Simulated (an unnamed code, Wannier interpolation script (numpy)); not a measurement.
# 1T TiSSe monolayer: spin Hall conductivity from Wannier functions

How well does 1T TiSSe monolayer turn a charge current into a spin current?

Main program and level: unnamed code; PBE, plane waves, spinors with spin–orbit coupling; Wannier interpolation.

## Step 1: The starting structure

The cell holds 3 atoms: 1 Ti, 1 S and 1 Se. Cell: a = 3.739 Å, b = 3.739 Å, c = 16.140 Å, α = 90.0°, β = 90.0°, γ = 120.0°. own sheet built from covalent radii, 13 A of vacuum; start for a relaxation. Vacuum lies along c.

 

## Step 2: Coarse relaxation

The built sheet is only a guess, so atoms and in-plane cell are relaxed first, cheaply: no spin–orbit coupling and a coarse mesh. The height of the cell is held.

Contents of input.yaml:

```yaml
crystal:
  lattice:
    - [3.7387, 0.0, 0.0]
    - [-1.86935, 3.237809, 0.0]
    - [0.0, 0.0, 16.14]
  atoms:
    - { symbol: Ti, position: [0.0, 0.0, 0.505167] }
    - { symbol: S, position: [0.33333333, 0.66666667, 0.59463374] }
    - { symbol: Se, position: [0.66666667, 0.33333333, 0.40019926] }
kpoints:
  mp_grid: { grid: [5, 5, 1] }
scf:
  occupations: { method: fermi_dirac, width: 0.05 }
  max_iter: 100
hamiltonian:
  xc: pbe
relax:
  adjacent_minimum: "off"
  f_tol: 0.05
  max_steps: 40
  cell: { fix: [c, alpha, beta] }
```

The run is started by

```bash
dft run input.yaml --threads 4 --pin off --max-ram 10240MiB --backend cpu --events-out ev --progress --plain --runs-dir out
```

Numbers of over 12 decimals in the logs are rounded to 6 here.

Log:

```text
Engine: dft, aarch64-unknown-linux-gnu
Pseudopotentials: kind: paw
Pseudopotential: Ti, paw, valence charge 12, recommended cutoff 420 eV (normal), Ti.paw
Pseudopotential: S, paw, valence charge 6, recommended cutoff 420 eV (normal), S.paw
Pseudopotential: Se, paw, valence charge 16, recommended cutoff 420 eV (normal), Se.paw
Functional definition: PBE
  parameter kappa = 0.804
[...]
F+E_penalty+E_count = -8874.43031296 eV   max|allowed force component| = 4.124e-3 eV/Å   (the final SCF, on the basis selected at the relaxed cell)
  cell:  # Å, volume = 167.1692 Å³
    - [3.458287, 0.0, 0]
    - [-1.729144, 2.994965, 0]
    - [0, 0, 16.14]
  atoms:
    - { symbol: Ti, position: [4.623513377546398e-19, 0, 0.506002] }
    - { symbol: S, position: [0.333333, 0.666667, 0.589747] }
    - { symbol: Se, position: [0.666667, 0.333333, 0.404250] }
[key lines of the parts left out:]
SCF converged after 7 iterations
Free energy (F): -8874.430313 eV
Fermi energy:    -0.183009 eV
P = ⅓ Tr σ = 0.0036 GPa (0.036 kbar)
```

Run time: 4.5 s. Hardware: 4 threads of Arm Neoverse V2, shared host; peak memory 0.45 GiB.

The steps of the relaxation:

```tsv
step	energy less that of the first step (eV)	largest force component (eV/Å)	pressure (GPa)	volume (Å³)
1	0.0000	1.7171	-4.45	195.38
2	-0.4644	0.4311	-0.81	186.36
3	-0.5966	0.2507	-0.18	172.23
4	-0.6032	0.2605	0.08	163.79
5	-0.6133	0.0314	-0.02	167.58
6	-0.6134	0.0040	0.00	167.17
7*	-0.6126	0.0041	0.00	167.17
```

Relaxation steps marked * repeat the geometry before them on a plane-wave basis chosen anew for their cell, so energy and pressure can jump there.

The run keeps the 6 symmetry operations that it works with, so distortions that break them were not tested.

```tsv
cell as run	before	after	change
a (Å)	3.739	3.458	-7.5 %
b (Å)	3.739	3.458	-7.5 %
```

The atoms that moved most (Å, along periodic axes as changes of fractional coordinates times the final cell, across vacuum about the mean position):

```tsv
atom	dx	dy	dz	length
S2	0.000	0.000	-0.079	0.079
Se3	0.000	0.000	0.065	0.065
Ti1	0.000	0.000	0.013	0.013
```

The relaxed structure:

```cif
data_structure
_symmetry_space_group_name_H-M 'P 1'
_symmetry_Int_Tables_number 1
_cell_length_a 3.4583
_cell_length_b 3.4583
_cell_length_c 16.1400
_cell_angle_alpha 90.000
_cell_angle_beta 90.000
_cell_angle_gamma 120.000
_cell_volume 167.17
loop_
_atom_site_label
_atom_site_type_symbol
_atom_site_fract_x
_atom_site_fract_y
_atom_site_fract_z
_atom_site_occupancy
Ti1 Ti 0.00000 0.00000 0.50600 1
S2 S 0.33333 0.66667 0.58975 1
Se3 Se 0.66667 0.33333 0.40425 1
```

## Step 3: Relaxation

A finer mesh and a tighter force limit carry the relaxation on; a new start also renews the basis for the changed cell.

Contents of input.yaml:

```yaml
crystal:
  lattice:
    - [3.458287327, 0.0, 0.0]
    - [-1.7291436635, 2.9949646787, 0.0]
    - [0.0, 0.0, 16.14]
  atoms:
    - { symbol: Ti, position: [0.0, 0.0, 0.5060024291] }
    - { symbol: S, position: [0.3333333333, 0.6666666667, 0.5897471121] }
    - { symbol: Se, position: [0.6666666667, 0.3333333333, 0.4042504588] }
kpoints:
  mp_grid: { grid: [8, 8, 1] }
scf:
  occupations: { method: fermi_dirac, width: 0.05 }
  max_iter: 100
hamiltonian:
  xc: pbe
relax:
  adjacent_minimum: "off"
  f_tol: 0.01
  max_steps: 60
  cell: { fix: [c, alpha, beta] }
```

Log:

```text
[...]
Crystal: 3 atoms, lattice volume = 167.169 Å³
Basis set: ecut = 420 eV, 3239 PW (Γ), exchange–correlation on 48×48×216 points (8 copies of the dense FFT grid, shifted against one another)
Bands: 21, of which v1, the nominal top of the filled ones, is band 17 counted from 1 (16 counted from 0)
Symmetry: 6 space group operations
[...]
k-points: 10 of 64 (time reversal used)
[...]
0.000000      -0.000000       0.016239
  P = ⅓ Tr σ = 0.0186 GPa (0.186 kbar)
--- Relaxed structure (3 steps of the walk, 3 accepted, 1 SCFs on fresh bases) ---
[...]
cell:  # Å, volume = 168.3697 Å³
    - [3.470682, 9.174259571388844e-19, 0]
    - [-1.735341, 3.005699, 0]
    - [0, 0, 16.14]
  atoms:
    - { symbol: Ti, position: [0, 0, 0.505926] }
    - { symbol: S, position: [0.333333, 0.666667, 0.589041] }
    - { symbol: Se, position: [0.666667, 0.333333, 0.405032] }
[key lines of the parts left out:]
SCF converged after 7 iterations
Free energy (F): -8874.468689 eV
Fermi energy:    -0.248890 eV
```

The job ended after 3.3 s (4 threads; peak memory 0.43 GiB).

Step by step:

```tsv
step	energy less that of the first step (eV)	largest force component (eV/Å)	pressure (GPa)	volume (Å³)
1	0.0000	0.0903	0.01	167.17
2	-0.0003	0.1198	0.10	169.09
3	-0.0014	0.0093	0.02	168.37
4*	-0.0014	0.0093	0.02	168.37
```

Relaxation steps marked * repeat the geometry before them on a plane-wave basis chosen anew for their cell, so energy and pressure can jump there.

Forces are held to the 6 operations that the run works with; a distortion that breaks them can't arise in this run.

```tsv
cell as run	before	after	change
a (Å)	3.458	3.471	+0.4 %
b (Å)	3.458	3.471	+0.4 %
```

The atoms that moved most (Å, along periodic axes as changes of fractional coordinates times the final cell, across vacuum about the mean position):

```tsv
atom	dx	dy	dz	length
Se3	0.000	0.000	0.013	0.013
S2	0.000	0.000	-0.011	0.011
```

The relaxed structure:

```
Ti S Se
1.0
     3.47068    0.00000    0.00000
    -1.73534    3.00570    0.00000
     0.00000    0.00000   16.14000
Ti S Se
1 1 1
Direct
  0.00000 0.00000 0.50593
  0.33333 0.66667 0.58904
  0.66667 0.33333 0.40503
```

The relaxations use PAW potentials, the runs below norm-conserving ones.

## Step 4: SCF on spinors

Without spin–orbit coupling the spin Hall conductivity of a non-magnetic crystal vanishes, so the run uses two-component states. It also sets the energy scale for the windows of the Wannier step. A path through the zone is solved too, as a test for the model.

Contents of input.yaml:

```yaml
crystal:
  lattice:
    - [3.4706824846, 0.0, 0.0]
    - [-1.7353412423, 3.0056992001, 0.0]
    - [0.0, 0.0, 16.14]
  atoms:
    - { symbol: Ti, position: [0.0, 0.0, 0.5059263598] }
    - { symbol: S, position: [0.3333333333, 0.6666666667, 0.589041471] }
    - { symbol: Se, position: [0.6666666667, 0.3333333333, 0.4050321691] }
kpoints:
  mp_grid: { grid: [7, 7, 1] }
  band_path:
    path:
      - [0.0, 0.0, 0.0]
      - [0.5, 0.0, 0.0]
      - [0.3333333333, 0.3333333333, 0.0]
      - [0.0, 0.0, 0.0]
    npoints: 15
scf:
  occupations: { method: fermi_dirac, width: 0.05 }
  n_extra_bands: 14
  max_iter: 120
hamiltonian:
  xc: pbe
  pseudopotentials: { kind: nc_fr }
magnetization:
  noncollinear: true
  spin_orbit: true
basis:
  ecutwfc: 940.0
output:
  write_bands: true
  eigenvalues: true
checkpoint:
  write: ck
```

Log:

```text
Warning: basis.ecutwfc = 940 eV is below the records' recommended 1170.089609 eV, and the density's cutoff is lower with it unless basis.ecutrho_ratio is high enough to keep the records' density cutoff: compare with a run at a higher cutoff
[...]
non-collinear run that drives no moment, with spin-orbit: no starting moment large enough to seed its density (crystal.atoms[].spin), no starting occupations that ask for one, no magnetisation constraint and no magnetic field, so the semilocal B_xc is pinned to zero
Crystal: 3 atoms, lattice volume = 168.370 Å³
Basis set: ecut = 940 eV, 10971 PW (Γ)
Bands: 48, of which v1, the nominal top of the filled ones, is band 34 counted from 1 (33 counted from 0)
Symmetry: 6 space group operations + 6 with time reversal
[...]
k-points: 8 of 49 (time reversal used)
Projection manifold: j_resolved (fully-relativistic pseudo-atomic orbitals)
[...]
SCF iter   1: F=—  HF=-5217.882306 eV  |F-HF|=—  |Δ(HF+E_count)|=         —  Δρ=3.77e-2  dr2=2.88e0  dr2_m=0.00e0 (ungated)  ethr=3.10e-3  |M|=0.00e0 ∫|m|=0.00e0 μB  |m|>n=0.0e0 m-floor=0.0e0 τ_xc=0.0e0  β_m=1.00  ⟨swp⟩=11.9  Hψ=2405  notcnv=0  defer=13
[...]
spin=Noncollinear: LDOS preconditioning applied to the charge; magnetization (m_x, m_y, m_z) channels mix plain (no charge-response kernel on spin).
SCF iter   2: F=—  HF=-5217.662248 eV  |F-HF|=—  |Δ(HF+E_count)|=   2.20e-1  Δρ=3.28e-2  dr2=2.62e0  dr2_m=0.00e0 (ungated)  ethr=3.10e-3  |M|=0.00e0 ∫|m|=0.00e0 μB  |m|>n=0.0e0 m-floor=0.0e0 τ_xc=0.0e0  β_m=0.79  ⟨swp⟩=4.2  Hψ=1040  notcnv=0  defer=30
[...]
SCF iter   9: F=-5217.214232 eV  HF=-5217.214232 eV  |F-HF|=1.22e-10  |Δ(HF+E_count)|=   5.13e-7  Δρ=4.03e-6  dr2=1.67e-8  dr2_m=0.00e0 (ungated)  ethr=2.94e-10  |M|=0.00e0 ∫|m|=0.00e0 μB  |m|>n=0.0e0 m-floor=0.0e0 τ_xc=0.0e0  ⟨swp⟩=16.0  Hψ=1863  notcnv=0
SCF 1 converged in 9 iterations: F = -5217.214232 eV  dr2 = 1.67e-8
NSCF: frozen V_eff on 46 k-points
SCF converged after 9 iterations
Magnetization: |M| = 0.0000 μB,  M = (+0.0000, +0.0000, +0.0000) μB
Absolute magnetization: 0.0000 μB (∫|m|)
  site 0: m = (+0.0000, +0.0000, +0.0000) μB, |m| = 0.0000 μB  (R = 0.99 Å)
  site 1: m = (+0.0000, +0.0000, +0.0000) μB, |m| = 0.0000 μB  (R = 0.99 Å)
  site 2: m = (+0.0000, +0.0000, +0.0000) μB, |m| = 0.0000 μB  (R = 1.07 Å)
Free energy (F): -5217.214232 eV
[...]
Internal energy: -5217.205723 eV  (E = F + TS)
E sigma→0 (E₀):  -5217.209978 eV
Entropy (-TS):   -0.008509 eV (-2.836 meV/atom)
Fermi energy:    -0.154759 eV
[...]
--- Band table (eV; the first three rows and the last of 8) ---
  k-point 0: bands = [... 30 lower, 0.0529, 0.0529, 0.2445, 0.2445, 0.2522, 0.2522, 0.2880, 0.2880, ... 10 higher]
  k-point 1: bands = [... 30 lower, -1.3526, -1.1694, -0.6573, -0.6452, 0.3772, 0.3773, 0.9938, 0.9994, ... 10 higher]
  k-point 2: bands = [... 30 lower, -1.5622, -1.4460, -1.1857, -1.1626, 0.0759, 0.0853, 1.2637, 1.2705, ... 10 higher]
  k-point 7: bands = [... 30 lower, -2.6927, -2.6581, -2.3548, -2.2838, 0.8343, 0.8524, 1.1799, 1.1880, ... 10 higher]
```

Elapsed: 39 s, on 4 threads; peak memory 2 GiB.

Read from the output:

```yaml
fermi_energy: -0.1548 eV
```

The run, held to time reversal, converged; its Fermi energy lies at -0.15 eV on this program's zero.

The cutoff lies under the one recommended for these potentials, to save time; total energies need not be converged at it.

## Step 5: Topological invariants

The run restarts from the converged density, follows the filled states over planes of the zone, and reads parities where the symmetry of the state allows it.

input.yaml, the sections that differ from step 4:

```yaml
kpoints:
  mp_grid: { grid: [7, 7, 1] }
checkpoint:
  read: ck
output:
  topological_invariants: true
# crystal, scf, hamiltonian, magnetization, basis: as in step 4
```

Log:

```text
[...]
Crystal: 3 atoms, lattice volume = 168.370 Å³
Basis set: ecut = 940 eV, 10971 PW (Γ)
Bands: 48, of which v1, the nominal top of the filled ones, is band 34 counted from 1 (33 counted from 0)
Symmetry: 6 space group operations + 6 with time reversal
[...]
k-points: 8 of 49 (time reversal used)
[...]
smallest direct gap kept (no minimum is searched for): 0.0077 eV, known to 4.9e-4 eV, at k = (0.0000, 0.0000, 0.0000) in reciprocal vectors
  plane       ν
  k3 = 0      –   in a cell that reaches it, or an image of one, bands 34 and 35 are not found separated: smallest gap kept 0.0077 eV, known to 4.9e-4 eV, at k = (0.0000, 0.0000, 0.0000) in reciprocal vectors
[key lines of the parts left out:]
Converged-ψ floor refinement (derivative, response, wavefunction or occupation consumer): ⟨swp⟩=9.1  Hψ=3184  notcnv=0
SCF converged after 3 iterations
Magnetization: |M| = 0.0000 μB,  M = (+0.0000, +0.0000, +0.0000) μB
Free energy (F): -5217.214232 eV
Fermi energy:    -0.154723 eV
```

Elapsed: 39 s, on 4 threads; peak memory 1.7 GiB; 2.4 min of CPU time.

Planes of the zone:

```tsv
normal	place	result
b3	centre	bands touch or are unresolved
```

The lowest 34 bands and the next ones touch, or come too close for this mesh to tell, so no index of the whole zone is read.

## Step 6: Overlaps and projections

The dense sums are done on a tight-binding model made from this coarse mesh. The frozen window covers the Fermi energy, where the model has to be best; the outer window reaches high to give the trial orbitals states to project on.

Trial orbitals: Ti 4s, Ti 3d, S 3s, S 3p, Se 4s and Se 4p (28 spinor functions). The windows are counted from the Fermi energy of the run before: outer to 12.1 eV above it, frozen to 3.0 eV.

input.yaml, as its differences from that of step 5:

```diff
@@ -25,3 +25,14 @@
   read: ck
+  post_process_only: true
 output:
-  topological_invariants: true
+  wannier:
+    kmesh: [5, 5, 1]
+    projections:
+      - { species: Ti, l: s, shell: 4 }
+      - { species: Ti, l: d, shell: 3 }
+      - { species: S, l: s, shell: 3 }
+      - { species: S, l: p, shell: 3 }
+      - { species: Se, l: s, shell: 4 }
+      - { species: Se, l: p, shell: 4 }
+    seedname: w
+    disentanglement: { window: [-14.01, 11.93], frozen_window: [-14.01, 2.85] }
```

Log:

```text
[...]
Crystal: 3 atoms, lattice volume = 168.370 Å³
Basis set: ecut = 940 eV, 10971 PW (Γ)
Bands: 48, of which v1, the nominal top of the filled ones, is band 34 counted from 1 (33 counted from 0)
Symmetry: 6 space group operations + 6 with time reversal
[...]
k-points: 8 of 49 (time reversal used)
Projection manifold: j_resolved (fully-relativistic pseudo-atomic orbitals)
[...]
SCF 1: post-processed at a frozen density
[...]
WARN: eigensolver did not converge in 7 slots of this pass, the one above among them; of largest residual over every band (k=0): 4 band(s) unlocked (lowest unlocked band 44, counted from 0; max residual 8.04e-4 eV among the unlocked bands, 8.04e-4 eV over every band); of lowest unlocked band (k=0): band 44
the Wannier pass solved 7 of the 25 points of its mesh, and has the states at the others by symmetry: states obtained by the crystal's operations at points that were solved too leave a residual of 3.44e-13 eV (read by the count's bands and the next), within 6.67e-6 eV
[...]
post-processed at a frozen density (a non-self-consistent diagonalisation pass)
Frozen density: held to its close (this run's Kohn–Sham map moves it by 0.993 times the closing residual that it is held to, a close tighter than 2.5e-8 e/Å³ being held as that figure; up to 4 times is held)
Magnetization: |M| = 0.0000 μB,  M = (+0.0000, +0.0000, +0.0000) μB
Absolute magnetization: 0.0000 μB (∫|m|)
  site 0: m = (+0.0000, +0.0000, +0.0000) μB, |m| = 0.0000 μB  (R = 0.99 Å)
  site 1: m = (+0.0000, +0.0000, +0.0000) μB, |m| = 0.0000 μB  (R = 0.99 Å)
  site 2: m = (+0.0000, +0.0000, +0.0000) μB, |m| = 0.0000 μB  (R = 1.07 Å)
Free energy (F): -5217.214232 eV
[...]
Internal energy: -5217.205723 eV  (E = F + TS)
E sigma→0 (E₀):  -5217.209978 eV
Entropy (-TS):   -0.008509 eV (-2.836 meV/atom)
Fermi energy:    -0.154759 eV
[...]
--- Band table (eV; the first three rows and the last of 8) ---
  k-point 0: bands = [... 30 lower, 0.0529, 0.0529, 0.2445, 0.2445, 0.2522, 0.2522, 0.2880, 0.2880, ... 10 higher]
  k-point 1: bands = [... 30 lower, -1.3526, -1.1694, -0.6573, -0.6452, 0.3772, 0.3773, 0.9938, 0.9994, ... 10 higher]
  k-point 2: bands = [... 30 lower, -1.5622, -1.4460, -1.1857, -1.1626, 0.0759, 0.0853, 1.2637, 1.2705, ... 10 higher]
  k-point 7: bands = [... 30 lower, -2.6927, -2.6581, -2.3548, -2.2838, 0.8343, 0.8524, 1.1799, 1.1880, ... 10 higher]
```

It took 38 s on 4 threads; peak memory 1.6 GiB.

The run warns that some states missed the solver's threshold; the test on the path below shows whether that reached the model.

The run wrote the overlaps, projections and energies for the next step.

(Part 1 of 2 ends here.)

[Logs and program files are shortened in this print: banners, set-up blocks, solver, clock and traceback lines can be left out without a mark of their own.]

[Logs are printed without paths, hosts, clocks, repeated set-up lines and the standing remarks that a program may print on its own settings, such as how far it seeks lower states.]

[Hosts, paths, dates, database ids (printed as entryN), source tags and the programs' standing remarks are cut or masked in the printed files.]

[Where a cell is said to come from a database of computed structures, the database is the Materials Project.]

[Lattice constants of own cells that a recipe calls measured were typed without a cited source.]
